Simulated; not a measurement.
# What other settings do to the phonons of BPb2BrN2 (built on the sites of a database entry of Sr2BBrN2)

Wanted: the effect of changed and faulty phonon settings on BPb2BrN2 (built on the sites of a database entry of Sr2BBrN2).

Program: an electronic-structure code. Level of theory: DFT PBEsol, scalar-relativistic, plane waves, PAW. Results are calculated unless marked as measured.

The structure was built from a prototype and need not be the compound's stable phase.

### 1. The starting structure

Symmetry: R-3m, No. 166, trigonal system. Conventional cell: a = 3.903 Å, b = 3.903 Å, c = 28.419 Å, α = 90.00°, β = 90.00°, γ = 120.00°. Nearest to Pb lie 3 N at 2.49 Å and 3 Br at 3.25 Å and 3 B at 3.29 Å. Nearest to B lie 2 N at 1.35 Å. Nearest to Br lie 6 Pb at 3.25 Å. Nearest to N lie 1 B at 1.35 Å and 3 Pb at 2.49 Å. Farther neighbours and most contacts between anions are not listed.

### 2. Modes at Γ

The cell comes from relaxations at this level that are not shown. The zone centre is the only wavevector solved here; it holds the modes that light can see, as far as symmetry allows. The response to a homogeneous field gives the Born charges and the dielectric tensor.

File input.yaml:

```yaml
crystal:
  lattice:
    - [1.9514956008, 1.1266965104, 9.4731445083]
    - [-1.9514956008, 1.1266965104, 9.4731445083]
    - [0.0, -2.2533930209, 9.4731445083]
  atoms:
    - { symbol: Pb, position: [0.2510017237, 0.2510017237, 0.2510017237] }
    - { symbol: Pb, position: [0.7489982763, 0.7489982763, 0.7489982763] }
    - { symbol: B, position: [0.5, 0.5, 0.5] }
    - { symbol: Br, position: [0.0, 0.0, 0.0] }
    - { symbol: "N", position: [0.4525650822, 0.4525650822, 0.4525650822] }
    - { symbol: "N", position: [0.5474349178, 0.5474349178, 0.5474349178] }
kpoints:
  mp_grid: { grid: [9, 9, 9] }
hamiltonian:
  xc: pbesol
scf:
  occupations: { method: fixed }
output:
  eigenvalues: true
phonons:
  method: dfpt
  dielectric: true
  rigid_motions: translations
```

Started as:

```sh
$ dft run input.yaml --threads 8 --pin off --max-ram 14336MiB --backend cpu --events-out ev --progress --plain --runs-dir out
```

Numbers of over 12 decimals in the logs are rounded to 6 here.

The program printed:

```text
Engine: dft, aarch64-unknown-linux-gnu
Pseudopotentials: kind: paw
Pseudopotential: Pb, paw, valence charge 14, recommended cutoff 420 eV (normal), Pb.paw
Pseudopotential: B, paw, valence charge 3, recommended cutoff 420 eV (normal), B.paw
Pseudopotential: Br, paw, valence charge 7, recommended cutoff 420 eV (normal), Br.paw
Pseudopotential: N, paw, valence charge 5, recommended cutoff 420 eV (normal), N.paw
Functional definition: PBEsol
  exchange = pbesol_x
  correlation = pbesol_c
Crystal: 6 atoms, lattice volume = 124.974 Å³
Basis set: ecut = 420 eV, 2479 PW (Γ), exchange–correlation on 144×144×144 points (8 copies of the dense FFT grid, shifted against one another)
Bands: 30, of which v1, the nominal top of the filled ones, is band 24 counted from 1 (23 counted from 0)
Symmetry: 12 space group operations
k-points: 205 of 729 (irreducible under 2 space group operations, time reversal used)
Non-local potential: Pb, projectors of the file, l = 0: 2, l = 1: 2, l = 2: 2, l = 3: 2
Non-local potential: B, projectors of the file, l = 0: 2, l = 1: 2, l = 2: 1
Non-local potential: Br, projectors of the file, l = 0: 2, l = 1: 2, l = 2: 2
Non-local potential: N, projectors of the file, l = 0: 2, l = 1: 2, l = 2: 1
PAW form: soft (Blöchl's): semilocal exchange-correlation on the pseudo side does not see the compensation charge
PAW frozen core: Pb, regenerated for the run's functional, and the local potential with it (the file was generated under x = pbe(κ = 0.804, μ = 0.219515), c = pbe(β = 0.066725))
PAW frozen core: B, regenerated for the run's functional, and the local potential with it (the file was generated under x = pbe(κ = 0.804, μ = 0.219515), c = pbe(β = 0.066725))
PAW frozen core: Br, regenerated for the run's functional, and the local potential with it (the file was generated under x = pbe(κ = 0.804, μ = 0.219515), c = pbe(β = 0.066725))
PAW frozen core: N, regenerated for the run's functional, and the local potential with it (the file was generated under x = pbe(κ = 0.804, μ = 0.219515), c = pbe(β = 0.066725))
PAW one-centre angular grid: Pb, 590 points (default); XC on 64 Gauss nodes
PAW one-centre angular grid: B, 110 points (default); XC on 64 Gauss nodes
PAW one-centre angular grid: Br, 110 points (default); XC on 64 Gauss nodes
PAW one-centre angular grid: N, 110 points (default); XC on 64 Gauss nodes
Initial density: superposition of atomic densities (neutral atoms: chi_scale 0, normalization atom), corrected by the library's trained network
Initial wavefunctions: pseudopotential atomic-orbital guess
Functional: x = pbesol(κ = 0.804, μ = 0.123457), c = pbesol(β = 0.046)
SCF iter   1: F=—  HF=-27157.649715 eV  |F-HF|=—  |Δ(HF+E_count)|=         —  Δρ=9.88e-3  dr2=1.77e-1  ethr=1.77e-3  ⟨swp⟩=5.2  Hψ=23458  notcnv=0  defer=793
preconditioner: auto → Resta (q_TF=auto, 2.326 Å⁻¹)  ε∞=3.6  [insulator: Δε(μ)=1.273 eV  Ē_g=14.146 eV  n_scr=30 (ndim 8)  ℏωp=23.0 eV  f_vac=0.028  ε∞_Penn≈3.6]
SCF iter   2: F=—  HF=-27157.618566 eV  |F-HF|=—  |Δ(HF+E_count)|=   3.11e-2  Δρ=3.88e-3  dr2=2.18e-2  ethr=3.69e-4  ⟨swp⟩=2.0  Hψ=10357  notcnv=0  defer=820
SCF iter   3: F=—  HF=-27157.615034 eV  |F-HF|=—  |Δ(HF+E_count)|=   3.53e-3  Δρ=1.05e-3  dr2=1.75e-3  ethr=4.54e-5  ⟨swp⟩=2.1  Hψ=8778  notcnv=0  defer=820
SCF iter   4: F=—  HF=-27157.615035 eV  |F-HF|=—  |Δ(HF+E_count)|=   6.76e-7  Δρ=2.65e-4  dr2=1.13e-4  ethr=3.65e-6  ⟨swp⟩=2.8  Hψ=10794  notcnv=0  defer=820
SCF iter   5: F=—  HF=-27157.615073 eV  |F-HF|=—  |Δ(HF+E_count)|=   3.82e-5  Δρ=8.76e-5  dr2=2.06e-5  ethr=2.36e-7  ⟨swp⟩=2.0  Hψ=8180  notcnv=0  defer=545
SCF iter   6: F=—  HF=-27157.615080 eV  |F-HF|=—  |Δ(HF+E_count)|=   6.62e-6  Δρ=3.01e-5  dr2=1.50e-6  ethr=4.29e-8  ⟨swp⟩=2.0  Hψ=8512  notcnv=0  defer=344
SCF iter   7: F=—  HF=-27157.615159 eV  |F-HF|=—  |Δ(HF+E_count)|=   7.89e-5  Δρ=1.10e-5  dr2=1.92e-7  ethr=3.13e-9  ⟨swp⟩=2.8  Hψ=10398  notcnv=0  defer=325
SCF iter   8: F=—  HF=-27157.615159 eV  |F-HF|=—  |Δ(HF+E_count)|=   2.26e-7  Δρ=2.24e-6  dr2=6.60e-9  ethr=4.00e-10  ⟨swp⟩=2.0  Hψ=8702  notcnv=0  defer=325
SCF iter   9: F=—  HF=-27157.615159 eV  |F-HF|=—  |Δ(HF+E_count)|=   9.78e-9  Δρ=3.82e-7  dr2=3.55e-10  ethr=1.37e-11  ⟨swp⟩=2.6  Hψ=10999  notcnv=0  defer=325
SCF iter  10: F=-27157.615159 eV  HF=-27157.615159 eV  |F-HF|=1.46e-11  |Δ(HF+E_count)|=  3.46e-10  Δρ=1.08e-7  dr2=2.15e-11  ethr=1.00e-12  ⟨swp⟩=14.5  Hψ=45357  notcnv=0
SCF 1 converged in 10 iterations: F = -27157.615159 eV  dr2 = 2.15e-11
  greatest PAW one-centre occupation: 0.982 electrons in one spin orbital (limit 2), on the Pb atom at site 1 (counted from 0), in its partial waves of l = 2
NSCF: frozen V_eff on 10 k-points
DFPT response loops at Γ: preconditioner auto → Resta (q_TF=auto, 2.326 Å⁻¹)  ε∞=6.5 (no band partly filled); β = 1.00, the filter's whole step (`scf.mixing.beta` (0.50) is not read by the response loops at its default; to damp them type it under 1.00, their step now; it binds the ground state too); Broyden in place of MSR1
── the response to a field inside a basis, on 10×10×10 k-points: an SCF that follows is theirs, and a resumed run solves both again ──
Bands: 25, of which v1, the nominal top of the filled ones, is band 24 counted from 1 (23 counted from 0)
k-points: 110 of 1000
Initial density: handed on by an earlier stage of this run
Initial wavefunctions: pseudopotential atomic-orbital guess (no wavefunctions were taken with the density)
Eigensolver: Dense (110 Hₖ)
SCF iter   1: F=—  HF=-27157.594658 eV  |F-HF|=—  |Δ(HF+E_count)|=         —  Δρ=1.48e-4  dr2=7.05e-6  ethr=1.00e-1
preconditioner: auto → Resta (q_TF=auto, 2.326 Å⁻¹)  ε∞=4.4  [insulator: Δε(μ)=1.413 eV  Ē_g=12.530 eV  n_scr=30 (ndim 8)  ℏωp=23.0 eV  f_vac=0.022  ε∞_Penn≈4.4]
SCF iter   2: F=—  HF=-27157.594662 eV  |F-HF|=—  |Δ(HF+E_count)|=   4.00e-6  Δρ=7.13e-5  dr2=2.16e-6  ethr=1.47e-8
SCF iter   3: F=—  HF=-27157.594663 eV  |F-HF|=—  |Δ(HF+E_count)|=   1.49e-6  Δρ=3.15e-5  dr2=3.57e-7  ethr=4.50e-9
SCF iter   4: F=-27157.594664 eV  HF=-27157.594664 eV  |F-HF|=1.14e-8  |Δ(HF+E_count)|=   3.70e-7  Δρ=2.73e-6  dr2=1.09e-8  ethr=7.44e-10
SCF 1 converged in 4 iterations: F = -27157.594664 eV  dr2 = 1.09e-8
  greatest PAW one-centre occupation: 0.982 electrons in one spin orbital (limit 2), on the Pb atom at site 0 (counted from 0), in its partial waves of l = 2
DFPT response loops at Γ: mixed as the last ones told, above
SCF converged after 10 iterations
Free energy (F): -27157.615159 eV
Harris-Foulkes:  -27157.615159 eV  (|F-HF|=1.46e-11)
Internal energy: -27157.615159 eV  (E = F + TS)
E sigma→0 (E₀):  -27157.615159 eV
Fermi energy:    6.390340 eV
--- Per-component energies (eV) ---
  E_band       = -172.163104
  E_kinetic    = 1013.240803
  E_local      = -3205.698760  (includes V_loc(G=0)·N_el)
  E_nonlocal   = 880.292029
  E_hartree    = 1205.724623
  E_xc         = -849.333686
  E_vxc        = -557.149393  (∫ρ·V_xc dr)
  E_paw        = -23029.396201  (= ΣΔE_a)
  E_vpaw       = -714.297273  (= ΣTr[D̂ρ^β])
  E_aug_tail   = 0.000266  (compensation charges beyond the density's cutoff)
  E_ewald      = -3172.731645
  E_core_change = 0.287412  (= ΣΔE_core)
  E_smearing   = -0.000000  (= −TS)
  E_closure    = 0.000000  (closes the sum)
  Σ components = -27157.615159   (vs F -27157.615159, Δ=0.00e0)
--- Band table (eV; the first three rows and the last of 205) ---
  k-point 0: bands = [... 20 lower, 5.1961, 5.4533, 5.4533, 5.7413, 7.7901, 10.3977, 11.7424, 11.7424, ... 2 higher]
  k-point 1: bands = [... 20 lower, 4.9969, 5.0428, 5.4457, 6.2610, 8.2508, 10.1623, 10.9245, 11.4448, ... 2 higher]
  k-point 2: bands = [... 20 lower, 4.7345, 4.9993, 5.3683, 6.2516, 8.8265, 10.1738, 10.3402, 11.0374, ... 2 higher]
  k-point 204: bands = [... 20 lower, 5.1087, 5.2780, 5.3799, 5.6917, 8.9079, 9.2432, 11.2802, 11.5325, ... 2 higher]
--- Phonons (Γ-DFPT): 8 representative perturbations + reference, on 205 of 729 k-points (Σ response iterations 27) ---
  k mesh reduced under 2 symmetry operations, with k and −k counted as one. Each operation leaves every solved perturbation unchanged. A smaller set is not considered because the run solves the response to a homogeneous field
  ASR residual: 1.079e-4 → 0.000e0 eV/Å²; symmetrization residual: 3.729e-6 eV/Å²
  ASR residual per site (eV/Å²): 4.06e-5 4.06e-5 2.20e-5 1.08e-4 2.68e-5 2.68e-5
  Γ frequencies (cm⁻¹): 0.00 0.00 0.00 35.01 35.01 66.12 66.12 104.62 107.14 195.09 195.09 238.18 238.18 275.87 534.46 534.46 1031.84 1693.55
  ε∞ (high-frequency dielectric tensor):
        6.595313     0.000000     0.000000
        0.000000     6.595313    -0.000000
        0.000000    -0.000000     8.626858
  ε⁰ (static dielectric tensor: ions relaxed, cell fixed):
       23.939642    -0.000000    -0.000000
       -0.000000    23.939642     0.000000
       -0.000000     0.000000    18.607160
  ε⁰ − ε∞ (ionic part):
       17.344328    -0.000000    -0.000000
       -0.000000    17.344328     0.000000
       -0.000000     0.000000     9.980302
  softest optical mode at Γ: 35.01 cm⁻¹; the repairs (sum rule, projections) moved no ω² at Γ by more than (1.50 cm⁻¹)²
  Born effective charges Z* (e; rows j = field, columns β = displacement):
    site 0:
         3.46180    0.00000    0.00000
        -0.00000    3.46180    0.00000
        -0.00000    0.00000    2.80918
    site 1:
         3.46180    0.00000    0.00000
        -0.00000    3.46180    0.00000
         0.00000    0.00000    2.80918
    site 2:
        -0.90390    0.00000   -0.00000
        -0.00000   -0.90390   -0.00000
        -0.00000   -0.00000    6.12970
    site 3:
        -1.60580    0.00000    0.00000
         0.00000   -1.60580    0.00000
        -0.00000    0.00000   -3.27372
    site 4:
        -2.20695    0.00000    0.00000
        -0.00000   -2.20695    0.00000
        -0.00000    0.00000   -4.23717
    site 5:
        -2.20695    0.00000    0.00000
        -0.00000   -2.20695    0.00000
        -0.00000    0.00000   -4.23717
  Z* charge neutrality: 5.663e-3 e pre-enforcement
  solved inside a basis spanned on kpoints, on 10×10×10 k-points, its susceptibility summed on 14×14×14: ε∞ is read to err by 2.9e-2, Z* by 2.3e-2 e (field_mesh: kpoints solves on kpoints); Z* is corrected for what the basis lacks
  optical modes at Γ without the LO–TO term, one row a degenerate level:
      ω (cm⁻¹)  modes    IR ((D/Å)²/amu)
         35.01      2             0.0000
         66.12      2             4.8532
        104.62      1             5.2758
        107.14      1             0.0000
        195.09      2            34.7339
        238.18      2             0.0000
        275.87      1             4.2467
        534.46      2             2.8164
       1031.84      1             0.0000
       1693.55      1           134.6606
  optical modes at Γ + LO–TO along q̂ = [1.0000, 0.0000, 0.0000]:
      ω (cm⁻¹)  modes    IR ((D/Å)²/amu)
         35.01      2             0.0000
         66.12      1             2.4266
         83.23      1             0.3836
        104.62      1             5.2758
        107.14      1             0.0000
        195.09      1            17.3670
        238.18      2             0.0000
        275.87      1             4.2467
        292.94      1            18.6266
        534.46      1             1.4082
        538.71      1             2.1916
       1031.84      1             0.0000
       1693.55      1           134.6606
  optical modes at Γ + LO–TO along q̂ = [0.0000, 1.0000, 0.0000]:
      ω (cm⁻¹)  modes    IR ((D/Å)²/amu)
         35.01      2             0.0000
         66.12      1             2.4266
         83.23      1             0.3836
        104.62      1             5.2758
        107.14      1             0.0000
        195.09      1            17.3670
        238.18      2             0.0000
        275.87      1             4.2467
        292.94      1            18.6266
        534.46      1             1.4082
        538.71      1             2.1916
       1031.84      1             0.0000
       1693.55      1           134.6606
  optical modes at Γ + LO–TO along q̂ = [0.0000, 0.0000, 1.0000]:
      ω (cm⁻¹)  modes    IR ((D/Å)²/amu)
         35.01      2             0.0000
         66.12      2             4.8532
        107.14      1             0.0000
        139.11      1             3.3625
        195.09      2            34.7339
        238.18      2             0.0000
        291.38      1             4.5783
        534.46      2             2.8164
       1031.84      1             0.0000
       1770.92      1           136.2423
```

It took 6 min on 8 threads of Arm Neoverse V2, shared host; peak memory 4 GiB.

This step gave:

```
gap on the k-mesh                                       : 1.400 eV
volume per atom                                         : 20.83 Å³
sum-rule residual before enforcement                    : 1.08e-4 eV/Å²
miss of the charge sum rule                             : 0.005663 e
estimated error of the dielectric tensor                : 0.02879
estimated error of the Born charges                     : 0.02280 e
point group                                             : -3m
highest optical mode at the zone centre (no LO-TO term) : 1694 cm⁻¹
lowest optical zone-centre mode                         : 35.01 cm⁻¹
mean high-frequency dielectric constant                 : 7.272
largest Born charge (third of the trace)                : 3.244 e
mean static dielectric constant                         : 22.16
top of the zone-centre spectrum with the field          : 1771 cm⁻¹
```

Without the LO-TO term. Patterns of degenerate modes are one choice out of their space. Modes at Γ, with each element's share of the kinetic energy:

```csv
mode,frequency (cm⁻¹),symmetry,Pb %,B %,Br %,N %
1,0.0,acoustic,78,2,15,5
2,0.0,acoustic,78,2,15,5
3,0.0,acoustic,78,2,15,5
4,35.0,Eg,96,0,0,4
5,35.0,Eg,96,0,0,4
6,66.1,Eu,17,0,83,0
7,66.1,Eu,17,0,83,0
8,104.6,A2u,16,0,84,0
9,107.1,A1g,100,0,0,0
10,195.1,Eu,6,30,2,63
11,195.1,Eu,6,30,2,63
12,238.2,Eg,4,0,0,96
13,238.2,Eg,4,0,0,96
14,275.9,A2u,7,25,1,68
15,534.5,Eu,0,68,0,32
16,534.5,Eu,0,68,0,32
17,1031.8,A1g,0,0,0,100
18,1693.5,A2u,0,73,0,27
```

Displacements in mode 5 (35.0 cm⁻¹), the largest set to 1:
```
Pb1  0.00  1.00  0.00
Pb2  0.00 -1.00  0.00
B3   0.00  0.00  0.00
Br4  0.00  0.00  0.00
N5   0.00 -0.75  0.00
N6   0.00  0.75  0.00
```

Displacements in mode 18 (1693.5 cm⁻¹), the largest set to 1:
```
Pb1  0.00  0.00  0.00
Pb2  0.00  0.00  0.00
B3   0.00  0.00  1.00
Br4  0.00  0.00  0.01
N5   0.00  0.00 -0.38
N6   0.00  0.00 -0.38
```

Before it was imposed, the acoustic sum rule was missed by 1.1e-4 eV/Å² and the charge sum rule by 0.0057 e. Small misses are needed for a sound result but don't prove that mesh and cutoff are converged. The lowest optical mode is real, 35.0 cm⁻¹.

### 3. Test: a path without a q mesh

The change under test: a path without a q mesh. Against the base run the input also has no field response and a cap on SCF iterations.

Edit input.yaml of step 2 so:

```diff
@@ -18,2 +18,3 @@
   occupations: { method: fixed }
+  max_iter: 100
 output:
@@ -22,3 +23,2 @@
   method: dfpt
-  dielectric: true
-  rigid_motions: translations
+  qpath: { path: [[0, 0, 0], [0.5, 0, 0]], npoints: 10 }
```

The program printed:

```text
Error: invalid value for `phonons.qpath`: set with method: dfpt but no qmesh — the dispersion is interpolated from the force constants that qmesh's solves give; without qmesh the run has at most the zone centre's force constants, and it interpolates nothing from them; set qmesh ([4, 4, 4], say), the mesh of wave vectors that is solved, alongside qpath
```

Wall time 0.02 s (8 threads); peak memory 0.031 GiB.

The program refused the input before any cycle.

The program's message: “Error: invalid value for `phonons.qpath`: set with method: dfpt but no qmesh — the dispersion is interpolated from the force constants that qmesh's solves give; without qmesh the run has at most the z …”

The fault put into the input: a path without a q mesh.

### 4. Outcome

| Item | Value |
| --- | --- |
| highest optical mode at the zone centre (no LO-TO term), base | 1694 cm⁻¹ |
| lowest optical zone-centre mode, base | 35.0 cm⁻¹ |

**Reading.** With a path without a q mesh the run was refused at the start: a path without a q mesh. Spin-orbit coupling is left out, which can matter for the heavy elements here. The starting cell was built on a prototype and not taken from a measurement, so the phase need not exist. These are harmonic frequencies at zero temperature: anharmonic shifts, linewidths and thermal expansion are left out.

[Logs are printed without paths, hosts, clocks, repeated set-up lines and the standing remarks that a program may print on its own settings, such as how far it seeks lower states.]

[Hosts, paths, dates, database ids (printed as entryN), source tags and the programs' standing remarks are cut or masked in the printed files.]
